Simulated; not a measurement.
# Al2Pt: valence-band photoemission

Aim: the valence spectrum of Al2Pt from He I to hard X-rays, and which orbitals make each feature.

Main program and level: unnamed code; DFT, PBEsol, plane-wave PAW, default files, scalar-relativistic, in the first sound run; inputs show where later runs differ.

This is a report of a sequence of runs, with most program output left out.

The database entry behind the starting cell differs from later determinations by our own check (0.1 to 0.3 % short, probably kX units), so it need not match the best structure at ambient conditions.

## (1) Set-up

Symmetry: Fm-3m, No. 225, cubic system. Conventional cell: a = 5.910 Å, b = 5.910 Å, c = 5.910 Å, α = 90.00°, β = 90.00°, γ = 90.00°. Pt has 8 Al at 2.56 Å nearest. Nearest to Al lie 4 Pt at 2.56 Å. Farther neighbours are not listed.

## (2) Self-consistent run, DOS and bands

The base run gives the projected DOS, from which the spectra are built. The DOS is taken on a denser mesh than the density.

Contents of input.yaml:

```yaml
crystal:
  lattice:
    - [0.0, 2.955, 2.955]
    - [2.955, 0.0, 2.955]
    - [2.955, 2.955, 0.0]
  atoms:
    - { symbol: Pt, position: [0.0, 0.0, 0.0] }
    - { symbol: Al, position: [0.75, 0.75, 0.75] }
    - { symbol: Al, position: [0.25, 0.25, 0.25] }
kpoints:
  mp_grid: { grid: [12, 12, 12] }
  band_path:
    path:
      - [[0.0, 0.0, 0.0], [0.5, 0.0, 0.5], [0.625, 0.25, 0.625]]
      - [[0.375, 0.375, 0.75], [0.0, 0.0, 0.0], [0.5, 0.5, 0.5], [0.5, 0.25, 0.75], [0.5, 0.0, 0.5]]
    npoints: 15
scf:
  occupations: { method: fermi_dirac, width: 0.05 }
  n_extra_bands: 10
hamiltonian:
  xc: pbesol
  pseudopotentials: { kind: paw }
output:
  forces: true
  stress: true
  dos:
    projected: true
    de: 0.05
    e_range: [-30, 12]
    nscf_kmesh: { grid: [18, 18, 18] }
  fatbands: true
  write_density: true
  write_potential: true
  elf: true
  volumetric_format: npy
```

Started as:

```bash
$ dft run input.yaml --threads 2 --pin off --max-ram 4096MiB --backend cpu --events-out ev --progress --plain --runs-dir out
```

Elapsed: 11 s, on 2 threads of AMD EPYC 7R43, shared host; peak memory 0.44 GiB.

This step gave:

| Quantity | Value |
| --- | --- |
| free energy | -13435.5165 eV |
| energy at zero smearing | -13435.5116 eV |
| smearing term TS | 0.009897 eV |
| Fermi energy | 11.30 eV |
| symmetry operations | 48 |
| pressure | -0.9393 GPa |
| zero of energy | Fermi level |
| share of occupied states in no projected shell | 0.0104 of the occupied states in the window |
| DOS at the Fermi level | 1.200 states/eV/cell |

The electronic bands at the labelled points (eV, zero at the Fermi level; # counts the bands kept):

| point | #5 | #6 | #7 | #8 | #9 | #10 | #11 | #12 |
| --- | --- | --- | --- | --- | --- | --- | --- | --- |
| Γ | -3.70 | -3.70 | 2.99 | 3.80 | 3.80 | 3.80 | 5.43 | 5.43 |
| 0.47 of the way | -4.17 | -3.49 | 0.36 | 0.74 | 0.74 | 3.07 | 3.90 | 7.28 |
| X | -3.79 | -3.43 | -3.20 | -1.60 | -1.60 | 3.17 | 3.33 | 8.05 |
| 0.47 of the way | -3.72 | -3.62 | -3.35 | -1.71 | -1.33 | 3.23 | 3.83 | 7.60 |
| U | -3.97 | -3.64 | -3.05 | -2.00 | -0.60 | 3.29 | 5.39 | 6.76 |
| jump to K | -3.97 | -3.64 | -3.05 | -2.00 | -0.60 | 3.29 | 5.39 | 6.76 |
| 0.47 of the way | -3.95 | -3.50 | -1.53 | -0.36 | 2.19 | 4.11 | 5.17 | 5.58 |
| Γ | -3.70 | -3.70 | 2.99 | 3.80 | 3.80 | 3.80 | 5.43 | 5.43 |
| 0.53 of the way | -3.71 | -3.71 | -1.20 | 2.14 | 2.14 | 3.78 | 5.38 | 5.43 |
| L | -3.72 | -3.48 | -3.48 | 1.02 | 1.02 | 3.74 | 5.16 | 5.16 |
| 0.47 of the way | -4.10 | -3.50 | -3.27 | -0.80 | 0.23 | 3.77 | 5.21 | 6.84 |
| W | -3.79 | -3.26 | -2.78 | -2.78 | -0.89 | 5.21 | 5.21 | 6.11 |
| 0.47 of the way | -3.79 | -3.45 | -3.26 | -2.03 | -1.12 | 3.84 | 4.20 | 6.88 |
| X | -3.79 | -3.43 | -3.20 | -1.60 | -1.60 | 3.17 | 3.33 | 8.05 |

Of the projections kept (Pt s, Pt d, Al s, Al p, not projected), the largest for each band there; the rest of the weight can lie on other orbitals:

| point | #5 | #6 | #7 | #8 | #9 | #10 | #11 | #12 |
| --- | --- | --- | --- | --- | --- | --- | --- | --- |
| Γ | Pt d 0.98 | Pt d 0.98 | Al s 0.99 | not projected 0.97 | not projected 0.97 | not projected 0.97 | Al p 0.81 | Al p 0.81 |
| X | Pt d 0.97 | Pt d 0.62 | Pt d 1.00 | Al p 0.97 | Al p 0.97 | Al s 0.72 | Pt s 0.43 | not projected 1.00 |
| U | Pt d 0.94 | Pt d 0.87 | Pt d 0.67 | Pt d 0.50 | Al p 0.84 | Al s 0.44 | Pt s 0.34 | Al p 0.67 |
| K | Pt d 0.94 | Pt d 0.87 | Pt d 0.67 | Pt d 0.50 | Al p 0.84 | Al s 0.44 | Pt s 0.34 | Al p 0.67 |
| Γ | Pt d 0.98 | Pt d 0.98 | Al s 0.99 | not projected 0.97 | not projected 0.97 | not projected 0.97 | Al p 0.81 | Al p 0.81 |
| L | Pt d 0.71 | Pt d 0.99 | Pt d 0.99 | Al p 0.91 | Al p 0.91 | Al s 0.53 | Al p 0.78 | Al p 0.78 |

The DOS has structure finer than the step of the table below, so its rows give means over 1 eV, whole bins alone (the curve runs from -11.7 to 8.93 eV). Peaks (eV: height): total -6.0: 6.91, -4.8: 8.07, -3.9: 5.89, -3.6: 7.55; Pt 5d -6.0: 3.11, -4.8: 6.34, -3.9: 4.97, -3.6: 6.64; Al 3p -6.0: 1.28, -4.8: 1.59, 5.2: 1.65, 6.2: 1.41; Al 3s -6.0: 2.43, 3.6: 1.28, 5.2: 0.564; Pt 6s -7.9: 0.186, -3.6: 0.239, 3.8: 0.169, 6.5: 0.424.

* holds the states left over by the projection beside any projected weight of its own. Table of DOS by E, zero at the Fermi level; means over each step; values in states/eV/cell:

| E (eV) | total | Pt 5d | Al 3p | Al 3s | Pt 6s | Pt 6p* |
| --- | --- | --- | --- | --- | --- | --- |
| -11 | 0 | 0 | 0 | 0 | 0 | 0 |
| -10 | 0.131 | 2.4e-4 | 0.0217 | 0.0587 | 0.0498 | 6.2e-4 |
| -9 | 0.393 | 0.00646 | 0.126 | 0.145 | 0.113 | 0.00255 |
| -8 | 0.699 | 0.0567 | 0.267 | 0.217 | 0.154 | 0.00495 |
| -7 | 0.627 | 0.103 | 0.223 | 0.190 | 0.106 | 0.00501 |
| -6 | 2.06 | 0.972 | 0.428 | 0.613 | 0.0233 | 0.0203 |
| -5 | 3.06 | 2.22 | 0.677 | 0.105 | 0.0349 | 0.0153 |
| -4 | 4.35 | 3.60 | 0.492 | 0.0700 | 0.155 | 0.0305 |
| -3 | 2.02 | 1.48 | 0.293 | 0.136 | 0.0901 | 0.0267 |
| -2 | 0.876 | 0.266 | 0.395 | 0.127 | 0.0602 | 0.0284 |
| -1 | 1.15 | 0.259 | 0.683 | 0.123 | 0.0381 | 0.0499 |
| 0 | 1.20 | 0.199 | 0.797 | 0.103 | 0.0239 | 0.0777 |
| 1 | 0.875 | 0.0920 | 0.608 | 0.0657 | 0.0133 | 0.0959 |
| 2 | 0.383 | 0.0341 | 0.224 | 0.0367 | 0.00675 | 0.0812 |
| 3 | 0.730 | 0.101 | 0.179 | 0.307 | 0.0367 | 0.106 |
| 4 | 1.76 | 0.157 | 0.589 | 0.633 | 0.138 | 0.242 |
| 5 | 1.44 | 0.118 | 0.723 | 0.274 | 0.112 | 0.217 |
| 6 | 2.22 | 0.136 | 1.25 | 0.233 | 0.227 | 0.372 |
| 7 | 1.92 | 0.0576 | 1.00 | 0.147 | 0.194 | 0.521 |
| 8 | 1.61 | 0.0304 | 0.633 | 0.110 | 0.0771 | 0.758 |

Sums over each group's atoms; a table of it gives point samples, which can step over narrow peaks. The DOS of the group by E, zero at the Fermi level; values in states/eV:

| E (eV) | Pt1: Pt 5d | Al2: Al 3p | Al2: Al 3s | Pt1: Pt 6s |
| --- | --- | --- | --- | --- |
| -11 | 0 | 0 | 0 | 0 |
| -10 | 7.3e-5 | 0.0150 | 0.0694 | 0.0600 |
| -9 | 0.00534 | 0.126 | 0.145 | 0.113 |
| -8 | 0.0545 | 0.275 | 0.221 | 0.158 |
| -7 | 0.101 | 0.223 | 0.192 | 0.105 |
| -6 | 2.15 | 1.02 | 1.70 | 0.00724 |
| -5 | 2.09 | 0.782 | 0.111 | 0.0189 |
| -4 | 3.71 | 0.601 | 0.104 | 0.172 |
| -3 | 0.953 | 0.346 | 0.177 | 0.0876 |
| -2 | 0.305 | 0.398 | 0.136 | 0.0605 |
| -1 | 0.252 | 0.675 | 0.122 | 0.0385 |
| 0 | 0.197 | 0.800 | 0.104 | 0.0234 |
| 1 | 0.0893 | 0.669 | 0.0644 | 0.0127 |
| 2 | 0.0327 | 0.217 | 0.0355 | 0.00660 |
| 3 | 0.0219 | 0.0711 | 0.0816 | 0.00528 |
| 4 | 0.132 | 0.546 | 0.521 | 0.134 |
| 5 | 0.0765 | 0.512 | 0.257 | 0.103 |
| 6 | 0.141 | 1.29 | 0.257 | 0.257 |
| 7 | 0.0528 | 0.951 | 0.136 | 0.150 |
| 8 | 0.0295 | 0.591 | 0.104 | 0.0756 |

This run's widths, added to any smearing of the DOS itself: Gaussian 0.2 eV, Lorentzian 0.05 eV. Intensity against binding energy, zero at the Fermi level; values in % of the maximum within 13 eV:

| binding energy (eV) | 21.2 eV | 150 eV | 400 eV | 1486.7 eV | 5950 eV |
| --- | --- | --- | --- | --- | --- |
| -1 | 0.0762 | 0.156 | 0.0958 | 0.0782 | 0.0773 |
| 0 | 2.19 | 8.59 | 3.69 | 2.30 | 2.22 |
| 1 | 5.15 | 16.5 | 7.93 | 5.42 | 5.28 |
| 2 | 5.96 | 13.8 | 8.09 | 6.29 | 6.27 |
| 3 | 19.1 | 26.0 | 21.2 | 19.5 | 19.5 |
| 4 | 67.8 | 73.2 | 69.1 | 68.0 | 68.0 |
| 5 | 42.2 | 52.4 | 44.5 | 42.3 | 41.9 |
| 6 | 34.6 | 69.8 | 46.4 | 37.2 | 36.0 |
| 7 | 2.32 | 9.45 | 4.62 | 2.87 | 2.98 |
| 8 | 1.43 | 10.1 | 4.24 | 2.13 | 2.36 |
| 9 | 0.340 | 5.34 | 2.05 | 0.812 | 1.00 |
| 10 | 0.111 | 1.89 | 0.805 | 0.339 | 0.454 |
| 11 | 0.0326 | 0.0742 | 0.0465 | 0.0362 | 0.0373 |

Maxima picked by a test of local sharpness, so broad peaks and shoulders can be missing; peaks within 0.45 eV of a curve's cut are left out. Valence peaks, by row:

| photon energy (eV) | binding energy (eV) | height (% of the maximum within 13 eV) | main shell | its share (%) |
| --- | --- | --- | --- | --- |
| 21.2 | 5.95 | 37.8 | Pt 5d | 96.91 |
| 21.2 | 4.8 | 81.85 | Pt 5d | 99.37 |
| 21.2 | 3.85 | 79.26 | Pt 5d | 99.59 |
| 21.2 | 3.55 | 100 | Pt 5d | 99.72 |
| 21.2 | 1.95 | 6.046 | Pt 5d | 95.5 |
| 21.2 | 0.75 | 5.917 | Pt 5d | 93.06 |
| 150 | 7.75 | 11.53 | Al 3s | 42.05 |
| 150 | 6 | 74.69 | Pt 5d | 44.13 |
| 150 | 4.8 | 93.89 | Pt 5d | 80.1 |
| 150 | 3.9 | 83.56 | Pt 5d | 86.95 |
| 150 | 3.55 | 100 | Pt 5d | 92.21 |
| 150 | 1.7 | 14.94 | Al 3p | 47.3 |
| 150 | 0.7 | 18.82 | Al 3p | 59.44 |
| 400 | 5.95 | 49.95 | Pt 5d | 71.78 |
| 400 | 4.8 | 84.16 | Pt 5d | 94.58 |
| 400 | 3.85 | 80.14 | Pt 5d | 96.39 |
| 400 | 3.55 | 100 | Pt 5d | 97.6 |
| 400 | 1.9 | 8.294 | Pt 5d | 67.79 |
| 400 | 0.75 | 8.975 | Pt 5d | 60.05 |
| 1487 | 5.95 | 40.42 | Pt 5d | 90.2 |
| 1487 | 4.8 | 81.67 | Pt 5d | 99.13 |
| 1487 | 3.85 | 79.34 | Pt 5d | 99.03 |
| 1487 | 3.55 | 100 | Pt 5d | 99.26 |
| 1487 | 1.95 | 6.38 | Pt 5d | 90.08 |
| 1487 | 0.75 | 6.165 | Pt 5d | 88.9 |
| 5950 | 5.95 | 39.22 | Pt 5d | 92.59 |
| 5950 | 4.8 | 81.09 | Pt 5d | 99.44 |
| 5950 | 3.85 | 79.33 | Pt 5d | 98.65 |
| 5950 | 3.55 | 100 | Pt 5d | 98.87 |
| 5950 | 1.95 | 6.35 | Pt 5d | 90.16 |
| 5950 | 0.75 | 5.994 | Pt 5d | 91.08 |

The intensity has structure finer than the step of the table below, so its rows give means over 0.5 eV, whole bins alone (the curve runs from -11.7 to 1.43 eV). Peaks (eV: height): Pt L-beta5 -4.17: 100.0; Al K-beta -4.78: 99.5, -0.68: 90.0; Al L2,3 -5.97: 99.8.

Shapes are the site's partial DOS without matrix elements, which overweights lines from ligand s bands. The intensity by emission energy less the core level's binding energy, zero at the Fermi level; means over each step; values in % of the unpolarised maximum:

| emission energy less the core level's binding energy (eV) | Pt L-beta5 | Al K-beta | Al L2,3 |
| --- | --- | --- | --- |
| -11.0 | 15.8 | 1.41 | 0.00776 |
| -10.5 | 18.2 | 2.22 | 0.270 |
| -10.0 | 21.0 | 4.99 | 4.72 |
| -9.5 | 24.5 | 10.7 | 8.81 |
| -9.0 | 28.7 | 17.7 | 11.1 |
| -8.5 | 33.8 | 25.4 | 13.3 |
| -8.0 | 40.1 | 33.8 | 16.9 |
| -7.5 | 47.5 | 36.1 | 17.5 |
| -7.0 | 56.2 | 32.6 | 14.6 |
| -6.5 | 65.9 | 35.7 | 13.6 |
| -6.0 | 76.0 | 60.8 | 69.9 |
| -5.5 | 85.7 | 57.8 | 22.3 |
| -5.0 | 93.7 | 85.8 | 8.19 |
| -4.5 | 98.6 | 83.4 | 3.65 |
| -4.0 | 99.6 | 65.8 | 6.07 |
| -3.5 | 96.2 | 49.8 | 6.47 |
| -3.0 | 89.1 | 44.3 | 11.9 |
| -2.5 | 79.8 | 44.0 | 9.52 |
| -2.0 | 69.8 | 53.7 | 9.96 |
| -1.5 | 60.1 | 67.8 | 10.1 |
| -1.0 | 51.4 | 82.2 | 9.35 |
| -0.5 | 43.8 | 86.8 | 8.84 |
| 0.0 | 37.2 | 51.2 | 4.18 |
| 0.5 | 31.7 | 13.7 | 0.0606 |
| 1.0 | 27.0 | 5.49 | 0.00606 |

Sums over each group's atoms; left-over states aren't shared out by site. Site centres, by row:

| group | element | shell | occupied states | centre of occupied part (eV) | centre up to the window's top (eV) |
| --- | --- | --- | --- | --- | --- |
| Pt1 | Pt | 6s | 0.8375 | -5.782 | 0.01738 |
| Pt1 | Pt | 5d | 9.076 | -4.113 | -3.444 |
| Al2 | Al | 3s | 1.84 | -5.539 | -0.4123 |
| Al2 | Al | 3p | 4.012 | -3.804 | 1.442 |

The broadened DOS, unweighted empty DOS by E, zero at the Fermi level; read off at these points:

E (eV), broadened DOS, unweighted empty DOS (states/eV/cell) and a bar:
```
    -0.50       0.02 
     0.00       0.58 #######
     0.50       1.08 #############
     1.00       0.90 ###########
     1.50       0.57 #######
     2.00       0.38 ####
     2.50       0.26 ###
     3.00       0.49 ######
     3.50       2.22 ###########################
     3.68       2.42 ##############################
     4.00       1.70 #####################
     4.50       0.84 ##########
     5.00       1.36 #################
     5.50       2.07 #########################
     6.00       2.25 ############################
     6.28       2.45 ##############################
     6.50       2.37 #############################
     7.00       1.86 #######################
     7.50       1.66 ####################
     8.00       1.59 ###################
```

ELF in the ac plane of a cell with a along [110], b along [-110] and c along [001] of the cube at fractional y = 0.000, with atoms of Pt and Al within 0.2 Å of it. It is the smooth field of the valence electrons, not physical close to the nuclei.

Ten even steps from '0' (0.02) to '9' (0.68), each cell a mean:
```
98657777568997567776579
86578668756875687578667
55696116865555883038755
45772112775456850115765
34541001454345520103544
12333223432112332224321
00135665310001246664210
00135775310000246764200
00135775310000246764200
01245554321001345554310
23442002443223431013432
45651111565445630103654
45783003875446861017864
65687338855665785259756
97568778657986578787568
99657777569997567776589
```
Columns run along a (8.4 Å), rows up along c (5.9 Å), edges of the conventional cell, whose origin can differ from the input's. Atoms in or near the plane, at fractional coordinates: Pt at (0.00, 0.00), Pt at (0.50, 0.00), Al at (0.25, 0.75), Al at (0.75, 0.75), Al at (0.25, 0.25), Al at (0.75, 0.25).

Electrostatic potential energy in the ac plane of a cell with a along [110], b along [-110] and c along [001] of the cube at fractional y = 0.000, with atoms of Pt and Al within 0.2 Å of it. With pseudopotentials it is smooth inside the atoms' cores, unlike the true potential.

Values in eV, 9 rows by 16 columns, each cell a mean:
```
-52 -21   7   6   5   8  -7 -47 -52 -21   7   6   5   8  -7 -47
  1   7   2  -3  -2  -2   8   3   1   7   2  -3  -2  -2   8   3
 14  12   0  -2   1  -4  10  14  14  12   0  -2   1  -4  10  14
 15  14   9   2   1   7  13  15  15  14   9   2   1   7  13  15
 15  15  13  11  10  12  14  15  15  15  13  11  10  12  14  15
 15  13   7  -2  -3   4  12  15  15  13   7  -2  -3   4  12  15
 13  11  -1   0   4  -4   9  13  13  11  -1   0   4  -4   9  13
-11   3   4  -4  -4   0   6  -7 -11   3   4  -4  -4   0   6  -7
-57 -29   7   9   9   9 -12 -54 -57 -29   7   9   9   9 -12 -54
```
Columns run along a (8.4 Å; values clipped at the 3rd and 97th percentile), rows up along c (5.9 Å), edges of the conventional cell, whose origin can differ from the input's. Atoms in or near the plane, at fractional coordinates: Pt at (0.00, 0.00), Pt at (0.50, 0.00), Al at (0.25, 0.75), Al at (0.75, 0.75), Al at (0.25, 0.25), Al at (0.75, 0.25).

Valence density in the ac plane of a cell with a along [110], b along [-110] and c along [001] of the cube at fractional y = 0.000, with atoms of Pt and Al within 0.2 Å of it. It is the smooth field of the valence electrons, not physical close to the nuclei.

Ten steps, logarithmic in the rise over the least value, from '_' (0 e/Å³) to '@' (11 e/Å³), each cell a mean:
```
@@%%**--::::::::--**%%@@@@##==::::::::::==##@@
%%**==--::::::::--==**%%##++--::::..::::--++##
====--::::....::::--======--::::......::----==
::::::::..____..::::::::::::::..______..::::::
..........____..................______........
____................________..............____
______....::::....____________....::....______
______............____________..........______
______............____________....::....______
______............__________..............____
____................______..................__
..........____..................______........
----::::..____..::::------::::::..__..::::::--
**++--::::....::----++**++==--::....::::--==++
%%##++--::::::::--++##@@%%**==::::::::::==**%%
@@@@**--::::::::--**@@@@@@##==::::::::::==%%@@
```
Columns run along a (8.4 Å), rows up along c (5.9 Å), edges of the conventional cell, whose origin can differ from the input's. Atoms in or near the plane, at fractional coordinates: Pt at (0.00, 0.00), Pt at (0.50, 0.00), Al at (0.25, 0.75), Al at (0.75, 0.75), Al at (0.25, 0.25), Al at (0.75, 0.25).

Recipe: projected DOS times atomic cross section and asymmetry factor (unpolarised light, 45° from the beam), occupied states only, Fermi edge at 300 K, a Lorentzian width of 0.05 eV growing by 0 eV per eV of binding energy, and a resolution of 0.2 eV. Curves are cut 10 eV under the photon energy, above any shell that the free atom's threshold puts out of reach, or at the lower edge of the window: 11.2 eV at 21.2 eV, 11.7 eV at 150 eV, 11.7 eV at 400 eV, 11.7 eV at 1486.7 eV and 11.7 eV at 5950 eV. A star in tables and legends marks shells that hold the states left over by the projection (1.0 % of the filled ones), a stand-in for orbitals that the files don't project on. Matrix elements of the solid and inelastic losses aren't modelled, nor non-dipole terms, which matter above 3 keV.

How the area divides among the shells (%):

| shell | 21.2 eV | 150 eV | 400 eV | 1486.7 eV | 5950 eV |
| --- | --- | --- | --- | --- | --- |
| Pt 6s | 0.2 | 1.5 | 1.2 | 1.0 | 2.3 |
| Pt 5d | 98.3 | 61.3 | 84.4 | 95.4 | 95.3 |
| Al 3s | 0.6 | 14.7 | 7.7 | 2.7 | 2.1 |
| Al 3p | 0.9 | 22.4 | 6.5 | 0.8 | 0.2 |

At the Fermi level the DOS is 1.20 states/eV a cell, and on the broadened curves Al 3p holds 67 % of the total there.

[end of part 1 of 3]

[Logs are printed without paths, hosts, clocks, repeated set-up lines and the standing remarks that a program may print on its own settings, such as how far it seeks lower states.]

[Hosts, paths, dates, database ids (printed as entryN), source tags and the programs' standing remarks are cut or masked in the printed files.]

[Maps of the electrostatic potential energy from the program leave out the sawtooth potential of an applied field or a dipole correction, so their vacuum need not be flat; work functions include it.]

[Peak lists hold at most the 14 tallest peaks of each spectrum; further lines can be left out.]
